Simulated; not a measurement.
# Na on Hf(0001): change of the work function

Aim: the work function of Hf(0001) at several coverages of Na (fcc site), and the dipole that each adsorbate carries.

Program: an electronic-structure code. Level of theory: plane-wave DFT, PBE, built-in PAW. Results are calculated unless marked as measured.

## Step 1: The starting structure

The cell holds 4 atoms: 4 Hf. Its edges and angles: a = 3.200 Å, b = 3.200 Å, c = 25.594 Å, α = 90.0°, β = 90.0°, γ = 60.0°. Vacuum lies along c.

## Step 2: The clean slab

The bare slab comes first, as the zero from which every change is counted. The two lowest layers are held at bulk places and the upper ones relax. The dipole correction removes the false field that a one-sided slab makes across the periodic vacuum, so each face gets a flat vacuum level of its own.

input.yaml reads:

```yaml
crystal:
  lattice:
    - [3.2, 0.0, 0.0]
    - [1.6, 2.7712812921, 0.0]
    - [0.0, 0.0, 25.5936]
  atoms:
    - { symbol: Hf, position: [0.6666666667, 0.6666666667, 0.3516504126] }
    - { symbol: Hf, position: [0.0, 0.0, 0.4505501375] }
    - { symbol: Hf, position: [0.6666666667, 0.6666666667, 0.5494498625] }
    - { symbol: Hf, position: [0.0, 0.0, 0.6483495874] }
kpoints:
  mp_grid: { grid: [12, 12, 1] }
hamiltonian:
  xc: pbe
scf:
  occupations: { method: fermi_dirac, width: 0.1 }
  convergence: { dr2_threshold: 1.0e-08 }
efield:
  axis: 3
  dipole_correction: true
  ramp_position: 0.97
  ramp_width: 0.06
relax:
  f_tol: 0.02
  max_steps: 60
  constraints: [{ sites: [0, 1] }]
output:
  write_potential: true
  write_density: true
  volumetric_format: npy
```

Launch:

```
$ dft run input.yaml --threads 4 --pin off --max-ram 16384MiB --backend cpu --events-out ev --progress --plain --runs-dir out
```

Numbers of over 12 decimals in the logs are rounded to 6 here.

Output:

```text
Engine: dft, aarch64-unknown-linux-gnu
Pseudopotentials: kind: paw
Pseudopotential: Hf, paw, valence charge 26, recommended cutoff 420 eV (normal), Hf.paw
Functional definition: PBE
  parameter kappa = 0.804
  parameter beta = 0.066725
  exchange = pbe_x(kappa = kappa, mu = beta*pi^2/3)
  correlation = pbe_c(beta = beta)
Crystal: 4 atoms, lattice volume = 226.967 Å³
Basis set: ecut = 420 eV, 4501 PW (Γ), exchange–correlation on 48×48×360 points (8 copies of the dense FFT grid, shifted against one another)
Bands: 63, of which v1, the nominal top of the filled ones, is band 52 counted from 1 (51 counted from 0)
Symmetry: 6 space group operations
k-points: 19 of 144 (time reversal used)
Non-local potential: Hf, projectors of the file, l = 0: 3, l = 1: 2, l = 2: 2, l = 3: 3
PAW form: soft (Blöchl's): semilocal exchange-correlation on the pseudo side does not see the compensation charge
PAW one-centre angular grid: Hf, 590 points (default); XC on 64 Gauss nodes
Initial density: superposition of atomic densities (neutral atoms: chi_scale 0, normalization atom), corrected by the library's trained network
Initial wavefunctions: pseudopotential atomic-orbital guess
Functional: x = pbe(κ = 0.804, μ = 0.219515), c = pbe(β = 0.066725)
SCF iter   1: F=—  HF=-62883.574226 eV  |F-HF|=—  |Δ(HF+E_count)|=         —  Δρ=6.91e-3  dr2=2.48e0  ethr=1.77e-3  p=0.000 e·Å  D=2.71e-14 V/Å  ΔV_dip=-0.00 eV  dr2_dipole=5.24e-7  V_vac-E_F(+/−)=4.47/4.47 eV  ⟨swp⟩=5.7  Hψ=3956  notcnv=0
efield: sawtooth ramp at fractional position 0.9700 (set: `efield.ramp_position`, or a place that a band, a saddle search or an elastic batch's reference lends), width 0.0600; the density the first Hamiltonian is built on has a dipole p = 0.000 e·Å; the dipole correction subtracts the counter field D = 2.71e-14 V/Å, which shifts the + side's vacuum level by -0.00 eV against the − side's; the planar-averaged density in the ramp window peaks in size at 2.6e-5 e/Å³
preconditioner: auto → LDOS  [metal: Δε(μ)=0.011 eV  Ē_g=17.068 eV  σ=0.100 eV  W_gap=0.03  n_scr=60 (ndim 8)  ℏωp=24.1 eV  f_vac=0.553  D(μ)=6.26/eV (n_scr^D=18)  β→1.0]
SCF iter   2: F=—  HF=-62883.510512 eV  |F-HF|=—  |Δ(HF+E_count)|=   6.37e-2  Δρ=2.12e-3  dr2=5.30e-2  ethr=1.77e-3  p=-0.000 e·Å  D=-3.82e-6 V/Å  ΔV_dip=0.00 eV  dr2_dipole=6.74e-7  V_vac-E_F(+/−)=4.35/4.35 eV  ⟨swp⟩=2.1  Hψ=1531  notcnv=0  defer=7
SCF iter   3: F=—  HF=-62883.507732 eV  |F-HF|=—  |Δ(HF+E_count)|=   2.78e-3  Δρ=1.29e-3  dr2=1.82e-2  ethr=5.10e-5  p=0.000 e·Å  D=2.75e-6 V/Å  ΔV_dip=-0.00 eV  dr2_dipole=1.17e-7  V_vac-E_F(+/−)=4.38/4.38 eV  ⟨swp⟩=2.0  Hψ=2304  notcnv=0  defer=7
SCF iter   4: F=—  HF=-62883.506374 eV  |F-HF|=—  |Δ(HF+E_count)|=   1.36e-3  Δρ=3.13e-4  dr2=1.35e-3  ethr=1.75e-5  p=0.000 e·Å  D=1.63e-6 V/Å  ΔV_dip=-0.00 eV  dr2_dipole=2.59e-8  V_vac-E_F(+/−)=4.37/4.37 eV  ⟨swp⟩=1.8  Hψ=1505  notcnv=0  defer=7
SCF iter   5: F=—  HF=-62883.506585 eV  |F-HF|=—  |Δ(HF+E_count)|=   2.11e-4  Δρ=1.18e-4  dr2=3.29e-5  ethr=1.30e-6  p=0.000 e·Å  D=8.47e-7 V/Å  ΔV_dip=-0.00 eV  dr2_dipole=1.09e-8  V_vac-E_F(+/−)=4.36/4.36 eV  ⟨swp⟩=1.8  Hψ=1734  notcnv=0  defer=7
SCF iter   6: F=—  HF=-62883.506637 eV  |F-HF|=—  |Δ(HF+E_count)|=   5.19e-5  Δρ=4.63e-5  dr2=7.25e-6  ethr=3.16e-8  p=0.000 e·Å  D=5.79e-7 V/Å  ΔV_dip=-0.00 eV  dr2_dipole=1.52e-8  V_vac-E_F(+/−)=4.36/4.36 eV  ⟨swp⟩=2.2  Hψ=2138  notcnv=0  defer=7
SCF iter   7: F=—  HF=-62883.506507 eV  |F-HF|=—  |Δ(HF+E_count)|=   1.30e-4  Δρ=1.59e-5  dr2=7.02e-7  ethr=6.97e-9  p=0.000 e·Å  D=3.08e-7 V/Å  ΔV_dip=-0.00 eV  dr2_dipole=4.33e-9  V_vac-E_F(+/−)=4.36/4.36 eV  ⟨swp⟩=2.1  Hψ=2094  notcnv=0  defer=7
SCF iter   8: F=—  HF=-62883.506508 eV  |F-HF|=—  |Δ(HF+E_count)|=   1.20e-6  Δρ=6.71e-6  dr2=1.23e-7  ethr=6.75e-10  p=0.000 e·Å  D=2.18e-7 V/Å  ΔV_dip=-0.00 eV  dr2_dipole=8.53e-10  V_vac-E_F(+/−)=4.36/4.36 eV  ⟨swp⟩=2.1  Hψ=2101  notcnv=0  defer=7
SCF iter   9: F=—  HF=-62883.506508 eV  |F-HF|=—  |Δ(HF+E_count)|=   2.68e-7  Δρ=2.35e-6  dr2=1.92e-8  ethr=1.18e-10  p=0.000 e·Å  D=1.16e-7 V/Å  ΔV_dip=-0.00 eV  dr2_dipole=6.93e-14  V_vac-E_F(+/−)=4.36/4.36 eV  ⟨swp⟩=2.1  Hψ=2128  notcnv=0  defer=7
SCF iter  10: F=-62883.506508 eV  HF=-62883.506508 eV  |F-HF|=1.14e-8  |Δ(HF+E_count)|=   5.79e-8  Δρ=9.35e-7  dr2=3.60e-9  ethr=9.62e-12  p=0.000 e·Å  D=6.53e-8 V/Å  ΔV_dip=-0.00 eV  dr2_dipole=3.71e-14  V_vac-E_F(+/−)=4.36/4.36 eV  ⟨swp⟩=9.3  Hψ=8899  notcnv=0
SCF 1 converged in 10 iterations: F = -62883.506508 eV  dr2 = 3.60e-9
  greatest PAW one-centre occupation: 0.999 electrons in one spin orbital (limit 2), on the Hf atom at site 0 (counted from 0), in its partial waves of l = 0
relax step   1: F+E_penalty+E_count = -62883.50650814 eV  Δ(F+E_penalty+E_count) = +0.000e0 eV  max|allowed force component| = 8.192e-1 eV/Å  Δτ_max = 0.0000 Å  (10 SCF iters, accepted)
Initial density: handed on by an earlier stage of this run
Initial wavefunctions: those handed on with the density
SCF iter   1: F=—  HF=-62883.670937 eV  |F-HF|=—  |Δ(HF+E_count)|=         —  Δρ=9.48e-3  dr2=3.84e0  ethr=3.10e-3  p=0.000 e·Å  D=6.60e-8 V/Å  ΔV_dip=-0.00 eV  dr2_dipole=9.17e-1  V_vac-E_F(+/−)=4.38/4.38 eV  ⟨swp⟩=4.2  Hψ=2490  notcnv=0  defer=4
efield: sawtooth ramp at fractional position 0.9700 (set: `efield.ramp_position`, or a place that a band, a saddle search or an elastic batch's reference lends), width 0.0600; the density the first Hamiltonian is built on has a dipole p = 0.000 e·Å; the dipole correction subtracts the counter field D = 6.60e-8 V/Å, which shifts the + side's vacuum level by -0.00 eV against the − side's; the planar-averaged density in the ramp window peaks in size at 1.4e-7 e/Å³
preconditioner: auto → LDOS  [metal: Δε(μ)=0.008 eV  Ē_g=17.092 eV  σ=0.100 eV  W_gap=0.02  n_scr=60 (ndim 8)  ℏωp=24.1 eV  f_vac=0.557  D(μ)=5.33/eV (n_scr^D=16)  β→1.0]
SCF iter   2: F=—  HF=-62883.538296 eV  |F-HF|=—  |Δ(HF+E_count)|=   1.33e-1  Δρ=5.98e-3  dr2=4.50e-1  ethr=3.10e-3  p=0.009 e·Å  D=7.20e-3 V/Å  ΔV_dip=-0.18 eV  dr2_dipole=3.63e-2  V_vac-E_F(+/−)=4.18/4.36 eV  ⟨swp⟩=2.5  Hψ=1712  notcnv=0  defer=10
SCF iter   3: F=—  HF=-62883.508561 eV  |F-HF|=—  |Δ(HF+E_count)|=   2.97e-2  Δρ=2.78e-3  dr2=4.73e-2  ethr=4.33e-4  p=0.006 e·Å  D=4.46e-3 V/Å  ΔV_dip=-0.11 eV  dr2_dipole=3.42e-5  V_vac-E_F(+/−)=4.27/4.38 eV  ⟨swp⟩=3.0  Hψ=2355  notcnv=0  defer=10
[...]
SCF iter   7: F=—  HF=-62883.565817 eV  |F-HF|=—  |Δ(HF+E_count)|=   2.18e-6  Δρ=1.74e-5  dr2=7.22e-7  ethr=1.52e-8  p=0.002 e·Å  D=1.44e-3 V/Å  ΔV_dip=-0.04 eV  dr2_dipole=8.37e-8  V_vac-E_F(+/−)=4.34/4.38 eV  ⟨swp⟩=2.1  Hψ=2209  notcnv=0  defer=8
SCF iter   8: F=—  HF=-62883.565680 eV  |F-HF|=—  |Δ(HF+E_count)|=   1.37e-4  Δρ=6.75e-6  dr2=4.18e-7  ethr=6.94e-10  p=0.002 e·Å  D=1.36e-3 V/Å  ΔV_dip=-0.03 eV  dr2_dipole=1.31e-7  V_vac-E_F(+/−)=4.34/4.38 eV  ⟨swp⟩=2.2  Hψ=2159  notcnv=0  defer=8
SCF iter   9: F=—  HF=-62883.565680 eV  |F-HF|=—  |Δ(HF+E_count)|=   1.20e-7  Δρ=2.37e-6  dr2=6.97e-8  ethr=4.02e-10  p=0.002 e·Å  D=1.34e-3 V/Å  ΔV_dip=-0.03 eV  dr2_dipole=2.16e-8  V_vac-E_F(+/−)=4.34/4.38 eV  ⟨swp⟩=2.3  Hψ=1598  notcnv=0  defer=8
SCF iter  10: F=—  HF=-62883.565680 eV  |F-HF|=—  |Δ(HF+E_count)|=   2.58e-8  Δρ=9.36e-7  dr2=2.09e-8  ethr=6.70e-11  p=0.002 e·Å  D=1.33e-3 V/Å  ΔV_dip=-0.03 eV  dr2_dipole=7.64e-9  V_vac-E_F(+/−)=4.34/4.38 eV  ⟨swp⟩=2.1  Hψ=1661  notcnv=0  defer=8
SCF iter  11: F=-62883.565680 eV  HF=-62883.565680 eV  |F-HF|=6.62e-10  |Δ(HF+E_count)|=   3.39e-9  Δρ=3.51e-7  dr2=1.45e-9  ethr=9.62e-12  p=0.002 e·Å  D=1.32e-3 V/Å  ΔV_dip=-0.03 eV  dr2_dipole=2.40e-10  V_vac-E_F(+/−)=4.34/4.38 eV  ⟨swp⟩=9.8  Hψ=9095  notcnv=0
SCF 3 converged in 11 iterations: F = -62883.565680 eV  dr2 = 1.45e-9
relax step   3: F+E_penalty+E_count = -62883.56567999 eV  Δ(F+E_penalty+E_count) = -5.917e-2 eV  max|allowed force component| = 1.717e-1 eV/Å  Δτ_max = 0.0893 Å  (11 SCF iters, accepted)
[...]
relax step   4: F+E_penalty+E_count = -62883.56763627 eV  Δ(F+E_penalty+E_count) = -1.956e-3 eV  max|allowed force component| = 4.706e-2 eV/Å  Δτ_max = 0.0184 Å  (8 SCF iters, accepted)
SCF iter   1: F=—  HF=-62883.568121 eV  |F-HF|=—  |Δ(HF+E_count)|=         —  Δρ=3.45e-4  dr2=2.61e-3  ethr=5.67e-5  p=0.003 e·Å  D=2.04e-3 V/Å  ΔV_dip=-0.05 eV  dr2_dipole=3.65e-5  V_vac-E_F(+/−)=4.33/4.38 eV  ⟨swp⟩=2.0  Hψ=1658  notcnv=0  defer=9
efield: sawtooth ramp at fractional position 0.9700 (set: `efield.ramp_position`, or a place that a band, a saddle search or an elastic batch's reference lends), width 0.0600; the density the first Hamiltonian is built on has a dipole p = 0.003 e·Å; the dipole correction subtracts the counter field D = 2.04e-3 V/Å, which shifts the + side's vacuum level by -0.05 eV against the − side's; the planar-averaged density in the ramp window peaks in size at 1.6e-7 e/Å³
preconditioner: auto → LDOS  [metal: Δε(μ)=0.009 eV  Ē_g=17.042 eV  σ=0.100 eV  W_gap=0.02  n_scr=60 (ndim 8)  ℏωp=24.1 eV  f_vac=0.554  D(μ)=6.18/eV (n_scr^D=18)  β→1.0]
SCF iter   2: F=—  HF=-62883.567979 eV  |F-HF|=—  |Δ(HF+E_count)|=   1.42e-4  Δρ=1.79e-4  dr2=3.66e-4  ethr=2.51e-6  p=0.002 e·Å  D=1.74e-3 V/Å  ΔV_dip=-0.04 eV  dr2_dipole=1.22e-5  V_vac-E_F(+/−)=4.34/4.38 eV  ⟨swp⟩=2.0  Hψ=1515  notcnv=0  defer=9
SCF iter   3: F=—  HF=-62883.567967 eV  |F-HF|=—  |Δ(HF+E_count)|=   1.25e-5  Δρ=8.58e-5  dr2=3.95e-5  ethr=3.52e-7  p=0.002 e·Å  D=1.86e-3 V/Å  ΔV_dip=-0.05 eV  dr2_dipole=3.65e-8  V_vac-E_F(+/−)=4.33/4.38 eV  ⟨swp⟩=2.0  Hψ=2093  notcnv=0  defer=9
SCF iter   4: F=—  HF=-62883.567971 eV  |F-HF|=—  |Δ(HF+E_count)|=   4.31e-6  Δρ=2.41e-5  dr2=7.73e-6  ethr=3.79e-8  p=0.002 e·Å  D=1.84e-3 V/Å  ΔV_dip=-0.05 eV  dr2_dipole=2.66e-6  V_vac-E_F(+/−)=4.33/4.38 eV  ⟨swp⟩=2.0  Hψ=2095  notcnv=0  defer=9
SCF iter   5: F=—  HF=-62883.567835 eV  |F-HF|=—  |Δ(HF+E_count)|=   1.36e-4  Δρ=9.27e-6  dr2=2.80e-7  ethr=7.43e-9  p=0.002 e·Å  D=1.84e-3 V/Å  ΔV_dip=-0.05 eV  dr2_dipole=1.37e-9  V_vac-E_F(+/−)=4.33/4.38 eV  ⟨swp⟩=2.0  Hψ=1657  notcnv=0  defer=9
SCF iter   6: F=—  HF=-62883.567835 eV  |F-HF|=—  |Δ(HF+E_count)|=   7.87e-8  Δρ=3.23e-6  dr2=5.28e-8  ethr=2.69e-10  p=0.002 e·Å  D=1.85e-3 V/Å  ΔV_dip=-0.05 eV  dr2_dipole=4.35e-9  V_vac-E_F(+/−)=4.33/4.38 eV  ⟨swp⟩=2.0  Hψ=2116  notcnv=0  defer=9
SCF iter   7: F=—  HF=-62883.567835 eV  |F-HF|=—  |Δ(HF+E_count)|=   3.57e-8  Δρ=1.30e-6  dr2=1.03e-8  ethr=9.62e-12  p=0.002 e·Å  D=1.86e-3 V/Å  ΔV_dip=-0.05 eV  dr2_dipole=3.94e-10  V_vac-E_F(+/−)=4.33/4.38 eV  ⟨swp⟩=10.3  Hψ=9635  notcnv=0
SCF iter   8: F=-62883.567835 eV  HF=-62883.567835 eV  |F-HF|=5.09e-11  |Δ(HF+E_count)|=   6.89e-9  Δρ=5.25e-7  dr2=1.69e-9  ethr=9.62e-12  p=0.002 e·Å  D=1.86e-3 V/Å  ΔV_dip=-0.05 eV  dr2_dipole=5.32e-10  V_vac-E_F(+/−)=4.33/4.38 eV  ⟨swp⟩=9.7  Hψ=8498  notcnv=0
SCF 5 converged in 8 iterations: F = -62883.567835 eV  dr2 = 1.69e-9
relax step   5: F+E_penalty+E_count = -62883.56783470 eV  Δ(F+E_penalty+E_count) = -1.984e-4 eV  max|allowed force component| = 1.704e-3 eV/Å  Δτ_max = 0.0094 Å  (8 SCF iters, accepted)
NSCF: frozen V_eff on 19 k-points
the band table was solved once a step of the walk had ended and its energy, with any forces and stress, was formed, with the checks that follow a solve (5245 applications of the Hamiltonian). They found nothing against the state; the energy, forces and stress were not computed again (output.eigenvalues in the input reference)
WARN: The output density's exchange-correlation potential varies sharply where the density is thin. Do not read a vacuum level from v_tot or v_xc, or from such a field of the output density. On a cell that repeats whose density bears no net charge and no dipole along the vacuum's axis use v_es (v_loc + v_h of the components); under efield.dipole_correction with no amplitude use v_es + v_field, which holds any externa [...]
SCF converged after 8 iterations
Free energy (F): -62883.567835 eV
Harris-Foulkes:  -62883.567835 eV  (|F-HF|=5.09e-11)
Internal energy: -62883.372085 eV  (E = F + TS)
E sigma→0 (E₀):  -62883.469960 eV
Entropy (-TS):   -0.195750 eV (-48.937 meV/atom)
Fermi energy:    5.322127 eV
Dipole field:    D = 0.001891 V/Å  (p = 0.002372 e·Å, saw-weighted, corrected)
Work function:   Φ+ = 4.3323 eV   Φ− = 4.3807 eV
Levels:          The Fermi level and band energies are counted from a zero that moves with the ramp; work functions are not
--- Per-component energies (eV) ---
  E_band       = -1375.554868
  E_kinetic    = 1692.852933
  E_local      = -198039.683772  (includes V_loc(G=0)·N_el)
  E_nonlocal   = -4977.793772
  E_hartree    = 97660.541322
  E_xc         = -1197.750381
  E_vxc        = -1061.044369  (∫ρ·V_xc dr)
  E_paw        = -27710.418735  (= ΣΔE_a)
  E_vpaw       = 5689.037659  (= ΣTr[D̂ρ^β])
  E_aug_tail   = -0.000005  (compensation charges beyond the density's cutoff)
  E_efield     = 0.000002  (sawtooth field / dipole correction)
  E_vefield    = -0.003193  (∫n·V_field dr)
  E_ewald      = 69688.880323
  E_smearing   = -0.195750  (= −TS)
  E_closure    = -0.000000  (closes the sum)
  Σ components = -62883.567835   (vs F -62883.567835, Δ=0.00e0)
--- Forces (eV/Å), atoms counted from 1 ---
  atom   1  Hf    -0.00000000     0.00000000     0.66028476
  atom   2  Hf     0.00000000    -0.00000000    -0.65727949
  atom   3  Hf    -0.00000000     0.00000000    -0.00130238
  atom   4  Hf     0.00000000    -0.00000000    -0.00170409
  max |Σ_I F_I| component: 1.19e-6 eV/Å
--- Band table (eV; the first three rows and the last of 19) ---
  k-point 0: bands = [... 48 lower, 5.0697, 5.3423, 5.7534, 6.0479, 6.3967, 6.3967, 6.4979, 6.4979, ... 7 higher]
  k-point 1: bands = [... 48 lower, 4.9871, 5.2870, 5.5948, 5.9285, 6.2135, 6.2357, 6.5548, 6.5574, ... 7 higher]
  k-point 2: bands = [... 48 lower, 4.6880, 4.9972, 5.1933, 5.5914, 5.7265, 5.9912, 6.3752, 6.6642, ... 7 higher]
  k-point 18: bands = [... 48 lower, 4.0352, 4.2042, 4.2896, 5.2805, 5.3081, 5.4817, 5.5196, 5.7372, ... 7 higher]
--- Relaxed structure (5 steps of the walk, 4 accepted, 0 SCFs on fresh bases) ---
  F+E_penalty+E_count = -62883.56783470 eV   max|allowed force component| = 1.704e-3 eV/Å
  atoms:
    - { symbol: Hf, position: [0.666667, 0.666667, 0.3516504126] }
    - { symbol: Hf, position: [0.0, 0.0, 0.4505501375] }
    - { symbol: Hf, position: [0.666667, 0.666667, 0.553686] }
    - { symbol: Hf, position: [0, 0, 0.646654] }
```

Elapsed: 35 s, on 4 threads of Arm Neoverse V1, shared host; peak memory 0.71 GiB; 2.3 min of CPU time.

Relaxation path:

| step | energy less that of the first step (eV) | largest force component (eV/Å) |
| --- | --- | --- |
| 1 | 0.0000 | 0.8192 |
| 2 | 0.0064 | 1.1135 |
| 3 | -0.0592 | 0.1717 |
| 4 | -0.0611 | 0.0471 |
| 5 | -0.0613 | 0.0017 |

Relaxation step 2 was tried and not accepted.

Forces are held to the 6 operations that the run works with; a distortion that breaks them can't arise in this run.

The atoms that moved most (Å):

| atom | dx | dy | dz | length |
| --- | --- | --- | --- | --- |
| Hf3 | 0.000 | 0.000 | 0.108 | 0.108 |
| Hf4 | 0.000 | 0.000 | -0.043 | 0.043 |

Numbers from this step:

```
energy at zero smearing        : -62883.4700 eV
work function, upper face      : 4.332 eV
work function, lower face      : 4.381 eV
dipole along the normal        : 0.002372 e·Å
step between the vacuum levels : -0.04841 eV
```

Running mean over 2.5312 Å of the planar mean; the ramp of the sawtooth is left out. Electron's electrostatic potential energy less the Fermi level against z:

| z (Å) | electron's electrostatic potential energy less the Fermi level (eV) |
| --- | --- |
| 3 | 4.38 |
| 4 | 4.38 |
| 5 | 4.35 |
| 6 | 4.13 |
| 7 | 2.31 |
| 8 | -4.04 |
| 9 | -7.41 |
| 10 | -7.30 |
| 11 | -7.26 |
| 12 | -7.07 |
| 13 | -6.68 |
| 14 | -7.23 |
| 15 | -8.07 |
| 16 | -7.96 |
| 17 | -6.75 |
| 18 | -0.937 |
| 19 | 3.51 |
| 20 | 4.24 |
| 21 | 4.32 |
| 22 | 4.33 |

The relaxation took 5 steps and lowered the energy by 0.061 eV; the largest force on the free atoms ends at 0.0017 eV/Å.

The work function of the upper face is 4.33 eV.

[end of part 1 of 4]

[Logs are printed without paths, hosts, clocks, repeated set-up lines and the standing remarks that a program may print on its own settings, such as how far it seeks lower states.]

[Hosts, paths, dates, database ids (printed as entryN), source tags and the programs' standing remarks are cut or masked in the printed files.]

[Maps of the electrostatic potential energy from the program leave out the sawtooth potential of an applied field or a dipole correction, so their vacuum need not be flat; planar profiles and work functions include it.]
